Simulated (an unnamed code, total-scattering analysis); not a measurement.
# Reading the total scattering of a disordered sample

The sample: amorphous 20GeSe-80Sb2Se3 (mol %) (Ge 4.5, Sb 36.4, Se 59.1 atom %) at 300 K, fixed volume (mean pressure 1.6 GPa), ρ₀ = 0.0337 Å⁻³. The data come from ab initio molecular dynamics with the unnamed code (PBE, plane waves, PAW set soft_1, Langevin thermostat, no spin, fixed volume). The average runs over 2.97 ps of 66 atoms, so shells between rare elements are rough. Mean temperature 298 K, largest m.s.d. 0.27 Å², energy drift -3 meV an atom (last third less first, no steady trend), Langevin friction 10 ps⁻¹; the first quarter of the run is discarded. Preparation: atoms packed at random with minimum distances, then 2.3 ps at 1500 K, 2.4 ps at 930 K and 2.5 ps at 500 K with a cheaper basis and a friction of 10 ps⁻¹ (mean temperature of the first stage 1502 K), too short to forget the start in full. So short a stretch relaxes bonds and nearest shells but still remembers its start. It is rigid on the time of the run. Its Ge–Sb bonds (1.3 per Ge) come largely from the quick preparation; the real material is better ordered chemically. A cell quenched within picoseconds keeps more over- and under-coordinated atoms than a real glass or film, so this is a model of such a quench.

The totals are in Faber–Ziman form. Below 4 Å⁻¹ the partials are summed on the cell's own reciprocal vectors (from 0.50 Å⁻¹) and folded with a Gaussian of σ = 0.11 Å⁻¹; above it they are transforms of g(r) out to 8.5 Å, tapered over the last 40 %. The fold lowers sharp peaks, and with so few vectors their positions are good to about 0.1 Å⁻¹. X-rays take neutral-atom form factors, neutrons coherent lengths (Ge 8.185, Sb 5.57, Se 7.97 fm). G(r) = 4πrρ₀[g(r) − 1] carries the resolution of a Lorch-windowed transform up to 20 Å⁻¹. The patterns are simulated, not measured. The cell is small: beyond half the box only the part of each shell inside it is counted, and low-Q values rest on few vectors.

| Q (Å⁻¹) | X-ray | neutron |
| --- | --- | --- |
| 0.6 | 0.05 | 0.05 |
| 0.9 | 0.19 | 0.11 |
| 1.2 | 0.19 | 0.15 |
| 1.5 | 0.41 | 0.43 |
| 1.8 | 0.63 | 0.70 |
| 2.1 | 1.27 | 1.31 |
| 2.4 | 1.34 | 1.35 |
| 2.7 | 1.10 | 1.01 |
| 3.0 | 0.90 | 0.85 |
| 3.3 | 1.21 | 1.21 |
| 3.6 | 1.07 | 1.15 |
| 3.9 | 0.78 | 0.83 |
| 4.2 | 0.80 | 0.79 |
| 4.5 | 0.96 | 0.94 |
| 4.8 | 1.07 | 1.04 |
| 5.1 | 1.12 | 1.08 |
| 5.4 | 1.11 | 1.11 |
| 5.7 | 1.02 | 1.05 |
| 6.0 | 0.93 | 0.95 |
| 6.3 | 0.92 | 0.93 |
| 6.6 | 0.96 | 0.96 |
| 6.9 | 0.98 | 0.98 |
| 7.2 | 1.01 | 1.00 |
| 7.5 | 1.06 | 1.03 |
| 7.8 | 1.06 | 1.05 |
| 8.1 | 1.01 | 1.03 |
| 8.4 | 0.96 | 0.99 |
| 8.7 | 0.95 | 0.96 |
| 9.0 | 0.97 | 0.97 |
| 9.3 | 1.00 | 0.99 |
| 9.6 | 1.03 | 1.01 |
| 9.9 | 1.03 | 1.03 |
| 10.2 | 1.02 | 1.02 |
| 10.5 | 1.00 | 1.00 |
| 10.8 | 0.98 | 0.98 |
| 11.1 | 0.98 | 0.98 |
| 11.4 | 0.99 | 0.99 |
| 11.7 | 1.00 | 1.00 |
| 12.0 | 1.01 | 1.01 |

G(r):

```
r (Å)  X-ray  neutron
  1.0  -0.42    -0.42
  1.1  -0.46    -0.46
  1.2  -0.51    -0.51
  1.3  -0.55    -0.55
  1.4  -0.59    -0.59
  1.5  -0.63    -0.63
  1.6  -0.67    -0.67
  1.7  -0.72    -0.72
  1.8  -0.76    -0.76
  1.9  -0.80    -0.79
  2.0  -0.85    -0.84
  2.1  -0.88    -0.89
  2.2  -0.86    -0.83
  2.3  -0.80    -0.65
  2.4  -0.55    -0.33
  2.5   0.04     0.14
  2.6   0.80     0.64
  2.7   1.19     0.86
  2.8   0.91     0.57
  2.9   0.34     0.08
  3.0  -0.05    -0.23
  3.1  -0.20    -0.28
  3.2  -0.18    -0.18
  3.3  -0.08    -0.04
  3.4   0.05     0.10
  3.5   0.14     0.22
  3.6   0.20     0.32
  3.7   0.29     0.47
  3.8   0.39     0.63
  3.9   0.47     0.73
  4.0   0.51     0.70
  4.1   0.51     0.58
  4.2   0.41     0.37
  4.3   0.21     0.14
  4.4  -0.04    -0.07
  4.5  -0.27    -0.24
  4.6  -0.42    -0.38
  4.7  -0.48    -0.48
  4.8  -0.51    -0.52
  4.9  -0.52    -0.54
  5.0  -0.49    -0.53
  5.1  -0.43    -0.51
  5.2  -0.36    -0.46
  5.3  -0.30    -0.38
  5.4  -0.23    -0.26
  5.5  -0.09    -0.05
  5.6   0.11     0.21
  5.7   0.30     0.43
  5.8   0.42     0.53
  5.9   0.50     0.54
  6.0   0.51     0.51
```

**Question.** Which pairs make the maxima of G(r) below 4.5 Å, and what can the data say of the number of neighbours?

Each pair enters with the weight ci cj fi fj (2 − δij)/⟨f⟩², taking f = Z for X-rays at Q = 0: Sb–Se 0.46 / 0.38; Se–Se 0.25 / 0.44; Sb–Sb 0.21 / 0.08; Ge–Se 0.04 / 0.07; Ge–Sb 0.03 / 0.03; Ge–Ge 0.00 / 0.00 (X-ray / neutron).

| radiation | maximum (Å) | G (Å⁻²) | pairs that make it (share of the curvature of G, each pair at the same resolution) |
| --- | --- | --- | --- |
| X-ray | 2.71 | 1.19 | Sb–Se 92 % |
| X-ray | 4.05 | 0.52 | Se–Se 68 %, Sb–Se 18 % |
| neutron | 2.69 | 0.86 | Sb–Se 91 % |
| neutron | 3.93 | 0.73 | Se–Se 80 %, Ge–Se 18 % |

The first shell (Se–Se, 2.41 Å) shares its range with Ge–Se (2.43 Å), Sb–Se (2.68 Å) and Ge–Sb (2.69 Å), so its area is a weighted sum. The maxima can be assigned, but 2 totals can't separate 6 partials, so the counts below come from the model itself.

From the coordinates:

| pair | first peak (Å) | g there | first minimum (Å) | g there | neighbours |
| --- | --- | --- | --- | --- | --- |
| Se–Se | 2.41 | 1.2 | 2.70 | 0.05 | 0.3 |
| Ge–Se | 2.43 | 5.9 | 3.20 | 0.41 | 2.9 Se per Ge, 0.2 Ge per Se |
| Sb–Se | 2.68 | 5.3 | 3.18 | 1.11 | 3.3 Se per Sb, 2.0 Sb per Se |
| Ge–Sb | 2.69 | 5.8 | 3.16 | 0.01 | 1.3 Sb per Ge, 0.2 Ge per Sb |

Bonded neighbours (only these pairs count: cutoffs Ge–Se 3.2 Å, Sb–Se 3.18 Å): Ge: 1 31 %, 2 2.2 %, 3 31 %, 4 20 %, 5 16 %; Sb: 1 7.2 %, 2 13 %, 3 41 %, 4 22 %, 5 14 %, 6 2.5 %; Se: 1 15 %, 2 47 %, 3 35 %, 4 2.9 %. For Ge–Se and Sb–Se g doesn't fall to zero at the cutoff, so those shares hang on where it is put. Se–Ge–Se peak at 104°, Se–Sb–Se peak at 92° and Sb–Se–Sb peak at 94°. These counts come from 15 frames.

Besides Ge–Se (2.43 Å) and Sb–Se (2.68 Å) there are bonds within one sublattice: Ge–Sb at 2.69 Å (1.3 Sb per Ge). They come from an excess of an element or from broken chemical order, which a quench of picoseconds from a random start overstates. The weights that differ most between the probes (X-ray, neutron): Se–Se 0.25 and 0.44, Sb–Sb 0.21 and 0.08 and Sb–Se 0.46 and 0.38.

Wall times in the study that this comes from, which may hold more runs than are used here (unnamed code, PBE, GeSb8Se13, 66 atoms, k-mesh 1×1×1), all on 1 × NVIDIA GB200 (shared by up to 3 runs) with 16 threads of Arm Neoverse V2, shared host:

| run | cutoff | wall time |
| --- | --- | --- |
| dynamics of 664 steps | 300 eV | 5 min |
| dynamics of 685 steps | 300 eV | 5.2 min |
| dynamics of 725 steps | 300 eV | 4.8 min |
| dynamics of 1500 steps | 420 eV | 15 min |

[Logs are printed without paths, hosts, clocks, repeated set-up lines and the standing remarks that a program may print on its own settings, such as how far it seeks lower states.]
